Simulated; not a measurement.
# Simulated STM of W(100)-(2x1)-Tl, hollow site, part 2 of 3

Aim: Tersoff-Hamann images and vacuum spectra of W(100)-(2x1)-Tl, hollow site.

Plane-wave DFT, LDA, built-in PAW (the session's first sound run).

So far, work function, upper face (eV): step 2 (relaxation) 4.62.

## Step 3: Images and spectra

This step: plane-wave DFT, LDA, built-in PAW; Tersoff-Hamann images.

In the Tersoff-Hamann model the current follows the density of the states between the Fermi level and the bias, at the tip's place. That density is a faint tail, so the mesh is dense, empty bands are added and converged tightly, and narrow windows give the spectrum.

File input.yaml:

```yaml
crystal:
  lattice:
    - [6.32, 0.0, 0.0]
    - [0.0, 3.16, 0.0]
    - [0.0, 0.0, 25.512965116]
  atoms:
    - { symbol: W, position: [0.0, 0.0, 0.3331639408] }
    - { symbol: W, position: [0.5, 0.0, 0.3331639408] }
    - { symbol: W, position: [0.25, 0.5, 0.3950932381] }
    - { symbol: W, position: [0.75, 0.5, 0.3950932381] }
    - { symbol: W, position: [0.0018614661, 0.0, 0.4552040549] }
    - { symbol: W, position: [0.4981385339, 0.0, 0.4552040549] }
    - { symbol: W, position: [0.25, 0.5, 0.518416178] }
    - { symbol: W, position: [0.75, 0.5, 0.5150336372] }
    - { symbol: W, position: [-0.0248046736, 0.0, 0.5743474297] }
    - { symbol: W, position: [0.5248046736, 0.0, 0.5743474297] }
    - { symbol: Tl, position: [0.25, 0.5, 0.6419658284] }
kpoints:
  mp_grid: { grid: [10, 20, 1] }
hamiltonian:
  xc: lda
scf:
  occupations: { method: fermi_dirac, width: 0.05 }
  convergence: { dr2_threshold: 1.0e-09 }
  n_extra_bands: 23
efield:
  axis: 3
  dipole_correction: true
  ramp_position: 0.97
  ramp_width: 0.06
output:
  band_densities:
    - { e_range: [-0.1, 0] }
    - { e_range: [-0.5, 0] }
    - { e_range: [-1.0, 0] }
    - { e_range: [0, 0.1] }
    - { e_range: [0, 0.5] }
    - { e_range: [0, 1.0] }
    - { e_range: [-2.0, -1.8] }
    - { e_range: [-1.8, -1.6] }
    - { e_range: [-1.6, -1.4] }
    - { e_range: [-1.4, -1.2] }
    - { e_range: [-1.2, -1.0] }
    - { e_range: [-1.0, -0.8] }
    - { e_range: [-0.8, -0.6] }
    - { e_range: [-0.6, -0.4] }
    - { e_range: [-0.4, -0.2] }
    - { e_range: [-0.2, 0.0] }
    - { e_range: [0.0, 0.2] }
    - { e_range: [0.2, 0.4] }
    - { e_range: [0.4, 0.6] }
    - { e_range: [0.6, 0.8] }
    - { e_range: [0.8, 1.0] }
    - { e_range: [1.0, 1.2] }
    - { e_range: [1.2, 1.4] }
    - { e_range: [1.4, 1.6] }
    - { e_range: [1.6, 1.8] }
    - { e_range: [1.8, 2.0] }
  band_residual_tolerance: 0.0001
  dos: { projected: true, e_range: [-5, 4] }
  write_potential: true
  write_density: true
  volumetric_format: npy
```

Command:

```console
$ dft run input.yaml --threads 4 --pin off --max-ram 6144MiB --backend cpu --events-out ev --progress --plain --runs-dir out
```

Numbers of over 12 decimals in the logs are rounded to 6 here.

The log of the run:

```text
[...]
Crystal: 11 atoms, lattice volume = 509.525 Å³
Basis set: ecut = 420 eV, 9979 PW (Γ)
Bands: 100, of which v1, the nominal top of the filled ones, is band 77 counted from 1 (76 counted from 0)
Symmetry: 4 space group operations
[...]
k-points: 66 of 200
[...]
SCF iter   1: F=—  HF=-112434.893448 eV  |F-HF|=—  |Δ(HF+E_count)|=         —  Δρ=6.52e-3  dr2=5.13e-1  ethr=1.77e-3  p=0.026 e·Å  D=9.22e-3 V/Å  ΔV_dip=-0.24 eV  dr2_dipole=1.82e-2  V_vac-E_F(+/−)=4.47/4.71 eV  ⟨swp⟩=9.0  Hψ=31193  notcnv=0  defer=263
[...]
SCF iter  11: F=-112434.812384 eV  HF=-112434.812384 eV  |F-HF|=2.18e-10  |Δ(HF+E_count)|=   1.31e-9  Δρ=2.21e-7  dr2=5.51e-10  ethr=1.00e-12  p=-0.010 e·Å  D=-3.64e-3 V/Å  ΔV_dip=0.09 eV  dr2_dipole=1.46e-10  V_vac-E_F(+/−)=4.64/4.54 eV  ⟨swp⟩=19.6  Hψ=27862  notcnv=0
SCF 1 converged in 11 iterations: F = -112434.812384 eV  dr2 = 5.51e-10
[...]
NSCF: frozen V_eff on 9 k-points
efield: sawtooth ramp at fractional position 0.9700 (kept from the solve that this one continues, or follows in the run), width 0.0600; the density the first Hamiltonian is built on has a dipole p = -0.010 e·Å; the dipole correction subtracts the counter field D = -3.64e-3 V/Å, which shifts the + side's vacuum level by +0.09 eV against the − side's; the planar-averaged density in the ramp window peaks in size at 1.1e-6 e/Å³
[...]
SCF converged after 11 iterations
Free energy (F): -112434.812384 eV
[...]
Internal energy: -112434.727084 eV  (E = F + TS)
E sigma→0 (E₀):  -112434.769734 eV
Entropy (-TS):   -0.085300 eV (-7.755 meV/atom)
Fermi energy:    4.569154 eV
Dipole field:    D = -0.003652 V/Å  (p = -0.010285 e·Å, saw-weighted, corrected)
Work function:   Φ+ = 4.6374 eV   Φ− = 4.5443 eV
[...]
--- Band table (eV; the first three rows and the last of 66) ---
  k-point 0: bands = [... 73 lower, 4.2224, 4.2801, 4.3055, 4.5181, 4.5924, 4.6425, 4.7191, 5.0110, ... 19 higher]
  k-point 1: bands = [... 73 lower, 4.1433, 4.2133, 4.3434, 4.5041, 4.6062, 4.7431, 4.8303, 5.0796, ... 19 higher]
  k-point 2: bands = [... 73 lower, 4.0708, 4.2570, 4.5068, 4.5235, 4.6169, 4.6812, 4.9577, 5.1036, ... 19 higher]
  k-point 65: bands = [... 73 lower, 4.0414, 4.2247, 4.2381, 4.3987, 5.3127, 5.3261, 5.4283, 5.8463, ... 19 higher]
--- Band densities, each state counted as filled ---
  window                                       electrons  max residual (eV)  cut levels
  e_range: [-0.1, 0]                            1.110000             4.1e-6           0
  e_range: [-0.5, 0]                            5.380000             4.1e-6           0
  e_range: [-1, 0]                             10.250000             4.1e-6           0
  e_range: [0, 0.1]                             1.100000             1.7e-5           0
  e_range: [0, 0.5]                             4.120000             3.3e-5           0
  e_range: [0, 1]                               9.120000             3.4e-5           0
  e_range: [-2, -1.8]                           2.400000             2.9e-6           0
  e_range: [-1.8, -1.6]                         2.410000             2.7e-6           0
  e_range: [-1.6, -1.4]                         2.430000             2.5e-6           0
  e_range: [-1.4, -1.2]                         2.160000             2.9e-6           0
  e_range: [-1.2, -1]                           1.790000             2.8e-6           0
  e_range: [-1, -0.8]                           1.560000             2.8e-6           0
  e_range: [-0.8, -0.6]                         2.200000             2.9e-6           0
  e_range: [-0.6, -0.4]                         2.400000             2.5e-6           0
  e_range: [-0.4, -0.2]                         1.780000             3.0e-6           0
  e_range: [-0.2, 0]                            2.310000             4.1e-6           0
  e_range: [0, 0.2]                             1.870000             3.3e-5           0
  e_range: [0.2, 0.4]                           1.220000             3.2e-5           0
  e_range: [0.4, 0.6]                           1.990000             3.4e-5           0
  e_range: [0.6, 0.8]                           1.760000             3.4e-5           0
  e_range: [0.8, 1]                             2.280000             3.4e-5           0
  e_range: [1, 1.2]                             2.110000             3.5e-5           0
  e_range: [1.2, 1.4]                           2.260000             3.5e-5           0
  e_range: [1.4, 1.6]                           2.780000             3.5e-5           0
  e_range: [1.6, 1.8]                           2.740000             3.5e-5           0
  e_range: [1.8, 2]                             2.730000             2.9e-5           0
```

The job ended after 3.3 min (4 threads of Arm Neoverse V1, shared host; peak memory 3.6 GiB).

This step gave:

```
energy at zero smearing        : -112434.7697 eV
work function, upper face      : 4.637 eV
work function, lower face      : 4.544 eV
dipole along the normal        : -0.01028 e·Å
decay constant at -0.1 V       : 1.223 Å⁻¹
decay constant at -0.5 V       : 1.224 Å⁻¹
decay constant at -1 V         : 1.248 Å⁻¹
decay constant at +0.1 V       : 1.204 Å⁻¹
decay constant at +0.5 V       : 1.167 Å⁻¹
decay constant at +1 V         : 1.115 Å⁻¹
step between the vacuum levels : 0.09319 eV
```

Tip height over the top atom over a1 and a2. Constant current at the density 4.049e-05 e/Å^3, sample bias +0.1 V.

Values in Å, 12 rows by 16 columns, each cell a mean:
```
2.32 2.44 2.53 2.58 2.59 2.56 2.50 2.38 2.24 2.05 1.89 1.78 1.77 1.86 2.04 2.20
2.38 2.51 2.61 2.67 2.68 2.64 2.57 2.44 2.29 2.08 1.90 1.77 1.76 1.87 2.06 2.24
2.44 2.59 2.70 2.76 2.77 2.73 2.66 2.51 2.35 2.12 1.92 1.76 1.75 1.88 2.10 2.30
2.51 2.65 2.77 2.83 2.85 2.81 2.73 2.58 2.41 2.16 1.93 1.75 1.73 1.88 2.13 2.35
2.55 2.70 2.82 2.88 2.90 2.86 2.78 2.62 2.45 2.19 1.94 1.74 1.72 1.89 2.16 2.39
2.57 2.72 2.84 2.90 2.92 2.88 2.80 2.64 2.47 2.20 1.95 1.74 1.72 1.89 2.17 2.40
2.56 2.71 2.84 2.90 2.91 2.87 2.79 2.64 2.46 2.20 1.95 1.74 1.72 1.89 2.17 2.40
2.53 2.68 2.80 2.86 2.87 2.84 2.76 2.60 2.43 2.17 1.94 1.75 1.73 1.89 2.15 2.37
2.48 2.62 2.74 2.80 2.81 2.77 2.69 2.55 2.38 2.14 1.92 1.76 1.74 1.88 2.12 2.32
2.41 2.55 2.66 2.71 2.73 2.69 2.61 2.48 2.32 2.10 1.91 1.77 1.75 1.87 2.08 2.27
2.34 2.47 2.57 2.62 2.63 2.60 2.53 2.41 2.26 2.07 1.90 1.78 1.76 1.86 2.05 2.22
2.31 2.42 2.51 2.56 2.57 2.54 2.48 2.36 2.23 2.05 1.89 1.78 1.77 1.86 2.03 2.19
```
Columns: a1 from 0 to 0.978; rows upwards: a2 from 0 to 0.958.

Tip height over the top atom over a1 and a2. Constant current at the density 1.144e-06 e/Å^3, sample bias +0.1 V.

Values in Å, 12 rows by 16 columns, each cell a mean:
```
3.95 4.04 4.12 4.16 4.16 4.14 4.09 4.00 3.89 3.74 3.61 3.51 3.50 3.58 3.73 3.86
3.97 4.06 4.14 4.18 4.19 4.16 4.11 4.02 3.91 3.76 3.62 3.51 3.50 3.59 3.74 3.87
4.00 4.09 4.17 4.21 4.22 4.19 4.14 4.04 3.93 3.77 3.63 3.51 3.50 3.60 3.76 3.90
4.02 4.12 4.20 4.24 4.25 4.22 4.17 4.07 3.96 3.79 3.64 3.52 3.50 3.61 3.78 3.92
4.04 4.14 4.22 4.26 4.27 4.24 4.19 4.09 3.98 3.81 3.65 3.52 3.51 3.62 3.79 3.93
4.05 4.15 4.23 4.27 4.28 4.25 4.20 4.10 3.98 3.81 3.65 3.52 3.51 3.62 3.80 3.94
4.05 4.14 4.22 4.26 4.27 4.25 4.19 4.09 3.98 3.81 3.65 3.52 3.51 3.62 3.79 3.94
4.03 4.13 4.21 4.25 4.26 4.23 4.18 4.08 3.97 3.80 3.65 3.52 3.51 3.61 3.78 3.93
4.01 4.11 4.18 4.22 4.23 4.21 4.15 4.06 3.95 3.78 3.63 3.51 3.50 3.60 3.77 3.91
3.98 4.08 4.15 4.19 4.20 4.18 4.13 4.03 3.92 3.77 3.62 3.51 3.50 3.59 3.75 3.88
3.96 4.05 4.13 4.17 4.17 4.15 4.10 4.01 3.90 3.75 3.61 3.51 3.50 3.59 3.74 3.86
3.95 4.04 4.11 4.15 4.16 4.14 4.09 3.99 3.89 3.74 3.61 3.51 3.50 3.58 3.73 3.86
```
Columns: a1 from 0 to 0.978; rows upwards: a2 from 0 to 0.958.

Tip height over the top atom over a1 and a2. Constant current at the density 1.124e-06 e/Å^3, sample bias -0.1 V.

Values in Å, 12 rows by 16 columns, each cell a mean:
```
3.96 4.05 4.11 4.15 4.16 4.13 4.09 4.00 3.90 3.74 3.58 3.45 3.43 3.55 3.72 3.86
3.98 4.07 4.14 4.17 4.18 4.16 4.11 4.02 3.92 3.75 3.59 3.45 3.44 3.56 3.74 3.88
4.01 4.10 4.17 4.21 4.21 4.19 4.14 4.05 3.94 3.77 3.61 3.46 3.44 3.57 3.76 3.90
4.03 4.13 4.20 4.24 4.24 4.22 4.17 4.08 3.97 3.80 3.62 3.47 3.45 3.58 3.78 3.93
4.05 4.15 4.22 4.26 4.27 4.25 4.20 4.10 3.99 3.81 3.63 3.47 3.45 3.59 3.79 3.95
4.06 4.16 4.23 4.27 4.28 4.26 4.21 4.11 4.00 3.82 3.64 3.47 3.46 3.60 3.80 3.96
4.06 4.15 4.23 4.27 4.27 4.25 4.20 4.11 3.99 3.82 3.64 3.47 3.46 3.60 3.80 3.95
4.04 4.14 4.21 4.25 4.26 4.24 4.19 4.09 3.98 3.81 3.63 3.47 3.45 3.59 3.79 3.94
4.02 4.11 4.19 4.22 4.23 4.21 4.16 4.07 3.96 3.79 3.62 3.46 3.45 3.58 3.77 3.92
3.99 4.08 4.15 4.19 4.20 4.17 4.13 4.04 3.93 3.76 3.60 3.46 3.44 3.56 3.75 3.89
3.97 4.05 4.12 4.16 4.17 4.14 4.10 4.01 3.91 3.74 3.59 3.45 3.44 3.55 3.73 3.87
3.95 4.04 4.11 4.14 4.15 4.13 4.08 4.00 3.89 3.73 3.58 3.45 3.43 3.55 3.72 3.86
```
Columns: a1 from 0 to 0.978; rows upwards: a2 from 0 to 0.958.

Tip height over the top atom over a1 and a2. Constant current at the density 2.594e-04 e/Å^3, sample bias -0.5 V.

Values in Å, 12 rows by 16 columns, each cell a mean:
```
2.32 2.47 2.59 2.65 2.66 2.62 2.54 2.39 2.23 2.01 1.83 1.72 1.71 1.80 1.99 2.17
2.37 2.52 2.64 2.71 2.72 2.68 2.60 2.44 2.27 2.04 1.84 1.71 1.70 1.81 2.01 2.21
2.43 2.59 2.71 2.78 2.79 2.75 2.67 2.51 2.33 2.08 1.86 1.70 1.68 1.81 2.05 2.27
2.49 2.65 2.77 2.84 2.85 2.81 2.73 2.57 2.38 2.11 1.87 1.69 1.67 1.82 2.09 2.32
2.53 2.69 2.81 2.88 2.89 2.85 2.77 2.61 2.42 2.14 1.88 1.67 1.65 1.83 2.12 2.36
2.55 2.71 2.83 2.90 2.91 2.87 2.78 2.62 2.44 2.16 1.89 1.67 1.65 1.83 2.13 2.37
2.54 2.70 2.83 2.89 2.90 2.86 2.78 2.62 2.43 2.15 1.89 1.67 1.65 1.83 2.12 2.37
2.51 2.67 2.80 2.86 2.87 2.83 2.75 2.59 2.41 2.13 1.88 1.68 1.66 1.83 2.10 2.34
2.46 2.62 2.74 2.81 2.82 2.78 2.70 2.54 2.36 2.10 1.86 1.69 1.68 1.82 2.07 2.30
2.40 2.55 2.68 2.74 2.75 2.72 2.63 2.48 2.30 2.05 1.85 1.71 1.69 1.81 2.03 2.24
2.34 2.49 2.61 2.67 2.69 2.65 2.57 2.42 2.25 2.02 1.84 1.71 1.70 1.80 2.00 2.19
2.31 2.45 2.57 2.63 2.65 2.61 2.53 2.38 2.22 2.00 1.83 1.72 1.71 1.80 1.98 2.16
```
Columns: a1 from 0 to 0.978; rows upwards: a2 from 0 to 0.958.

Density over a1 and a2. Constant height 4 Å over the top atom, sample bias -0.1 V.

Ten even steps from '0' (0.32 × 1e-6 e/Å³) to '9' (2.35 × 1e-6 e/Å³):
```
34456666554321000000112
34556666554321000000112
34556666654321000000112
34566776654321100000122
34567777654321100000123
34677887765421100000123
35678888765432100000123
45678998765432100000123
45688999875432100000123
45789999876432100000123
45789999876432100000123
45789999876432100000123
45789999876432100000123
45789999876432100000123
45688999875432100000123
45678998765432100000123
35678888765432100000123
34677887765421100000123
34567777654321100000123
34566776654321100000122
34556666654321000000112
34556666554321000000112
34456666554321000000112
34456666554321000000112
```
Columns: a1 from 0 to 0.978; rows upwards: a2 from 0 to 0.958.

The local density of states 4 A over the top atom by energy, zero at the Fermi level; values in e/(Å³ eV):

```csv
energy (eV),mean over the cell,over Tl (atom 11),over W (atom 9)
-1.90,2.9e-6,6.0e-6,2.5e-6
-1.70,7.0e-6,1.4e-5,6.1e-6
-1.50,1.5e-5,3.2e-5,1.3e-5
-1.30,8.2e-6,1.5e-5,7.3e-6
-1.10,9.8e-6,1.7e-5,8.9e-6
-0.90,7.2e-6,1.1e-5,6.7e-6
-0.70,4.3e-6,6.5e-6,4.1e-6
-0.50,9.0e-6,1.5e-5,8.2e-6
-0.30,7.6e-6,1.5e-5,6.4e-6
-0.10,2.2e-5,4.9e-5,1.8e-5
-0.05,1.1e-5,2.4e-5,9.5e-6
0.05,1.1e-5,2.4e-5,9.7e-6
0.10,1.2e-5,2.4e-5,1.1e-5
0.30,1.6e-5,3.5e-5,1.3e-5
0.50,2.9e-5,6.0e-5,2.4e-5
0.70,4.1e-5,9.1e-5,3.3e-5
0.90,3.8e-5,7.8e-5,3.2e-5
1.10,3.8e-5,7.9e-5,3.1e-5
1.30,3.7e-5,8.6e-5,2.8e-5
1.50,6.5e-5,1.4e-4,5.1e-5
1.70,6.0e-5,1.4e-4,4.5e-5
1.90,1.0e-4,2.2e-4,8.7e-5
```

States from 0 to 0.1 eV. Planar mean of the window's density against height over the top atom:

```csv
height over the top atom (Å),planar mean of the window's density (e/Å³)
1.50,3.5e-4
1.75,2.1e-4
2.00,1.2e-4
2.25,7.2e-5
2.50,4.0e-5
2.75,2.3e-5
3.00,1.3e-5
3.25,6.9e-6
3.50,3.8e-6
3.75,2.1e-6
4.00,1.1e-6
4.25,6.3e-7
4.50,3.4e-7
4.75,1.9e-7
5.00,1.0e-7
5.25,5.6e-8
5.50,3.1e-8
5.75,1.7e-8
6.00,9.2e-9
6.25,5.0e-9
6.50,2.8e-9
6.75,1.5e-9
7.00,8.1e-10
7.25,4.3e-10
```

Projected DOS per atom over height of the atomic layer and energy from the Fermi level. Layers: W2 W2 W2 W2 W2 Tl from below.

Ten even steps from '0' (0.14 states/eV) to '9' (2.26 states/eV), each cell a mean:
```
495941
347440
235430
345541
744541
633231
523141
512142
711031
911142
821252
311252
433353
544352
544340
654450
365630
144530
132320
565530
223220
024210
```
Columns: height of the atomic layer (Å) from 8.5 to 16.4 (not evenly spaced); rows upwards: energy from the Fermi level (eV) from -4.97 to 3.36.

Band density in the ca plane at fractional y = 0.500, with atoms of W and Tl within 0.2 Å of it.

Ten steps, logarithmic in the rise over the least value, from '0' (0.00 × 1e-2 Å⁻³) to '9' (1.17 × 1e-2 Å⁻³), each cell a mean:
```
99997656666655555666777766543210000000000000
89988887876655666766677655432110000000000000
77777898986566887776655544321100000000000000
66666688985566787765544433211000000000000000
66666688985566787765544433211000000000000000
77777898986566787776665544321100000000000000
89988877876655666766677665432110000000000000
99997655666655555666777766543210000000000000
99997545566666666566778777654321000000000000
89998656666777677666777777765421000000000000
78887778866677788766666566776432100000000000
66666688875666789876654588676532100000000000
55555488864567888887652688576532100000000000
66666688875666789876654588676532100000000000
78887778866677788766666566776431100000000000
89997656666777677666777777765421000000000000
99997545566666666566778777654321000000000000
```
Columns run along c (16.0 Å, from fractional 0.29 to 0.92 of the cell), rows up along a (6.3 Å). Atoms in or near the plane, at fractional coordinates: W at (0.40, 0.25), W at (0.40, 0.75), W at (0.52, 0.25), W at (0.52, 0.75), Tl at (0.64, 0.25).

Band density in the ca plane at fractional y = 0.500, with atoms of W and Tl within 0.2 Å of it.

Ten steps, logarithmic in the rise over the least value, from '0' (0.00 × 1e-2 Å⁻³) to '9' (4.60 × 1e-2 Å⁻³), each cell a mean:
```
89997655666666555667888776543211000000000000
88888887877666766777887665432110000000000000
77788899997677898887766554322100000000000000
66677799997677998986655544321100000000000000
66677799997677998986655544321100000000000000
77788899997677897887766554322100000000000000
88988887877666766777887765432210000000000000
89997655666666555667888776543211000000000000
99997655566666666667888877665321000000000000
89988766666677777667777777776432100000000000
78888888887777789877766567777542100000000000
67778899997678999988764688787642100000000000
66677799997678999998763688687642100000000000
67778899997678999988764588787642100000000000
78888888886777789877776567776542100000000000
89988766666677777667777777776432100000000000
99997655566666666667888877664321000000000000
```
Columns run along c (16.0 Å, from fractional 0.29 to 0.92 of the cell), rows up along a (6.3 Å). Atoms in or near the plane, at fractional coordinates: W at (0.40, 0.25), W at (0.40, 0.75), W at (0.52, 0.25), W at (0.52, 0.75), Tl at (0.64, 0.25).

Band density in the ca plane at fractional y = 0.500, with atoms of W and Tl within 0.2 Å of it.

Ten steps, logarithmic in the rise over the least value, from '0' (0.00 Å⁻³) to '9' (0.12 Å⁻³), each cell a mean:
```
78887654555566655567777766543210000000000000
77777776776666776777777655432100000000000000
66777898987667888877665554321100000000000000
56667798986667888976655443321000000000000000
56667798986667888976655443321000000000000000
66777898987667888877666554321100000000000000
77777776776666776777777655432100000000000000
78887654555566655567777766543210000000000000
78886544455666555566777776654311000000000000
77777765566666666677777777765321000000000000
66777887887667888887766566776431000000000000
55667898997667999987654587676531000000000000
55566688986567999987653688566532100000000000
56667898997667999987654587676531000000000000
66777887887667888887766566776431000000000000
77877765566666666677777777765321000000000000
78886544455666555566777776654311000000000000
```
Columns run along c (16.0 Å, from fractional 0.29 to 0.92 of the cell), rows up along a (6.3 Å). Atoms in or near the plane, at fractional coordinates: W at (0.40, 0.25), W at (0.40, 0.75), W at (0.52, 0.25), W at (0.52, 0.75), Tl at (0.64, 0.25).

By hand: a state at energy E under a flat barrier decays with κ = 0.512 √(barrier in eV) Å⁻¹. For the window at +0.1 V the mean barrier is 4.64 − (+0.05) = 4.59 eV, so κ = 1.10 Å⁻¹ for states at the zone centre; the fit gives 1.20 Å⁻¹. It is larger, as for states with momentum along the surface, which decay faster.

Over the biases and setpoints the corrugation runs from 0.69 to 1.3 Å.

(Part 2 of 3 ends here.)

[Logs are printed without paths, hosts, clocks, repeated set-up lines and the standing remarks that a program may print on its own settings, such as how far it seeks lower states.]

[Hosts, paths, dates, database ids (printed as entryN), source tags and the programs' standing remarks are cut or masked in the printed files.]
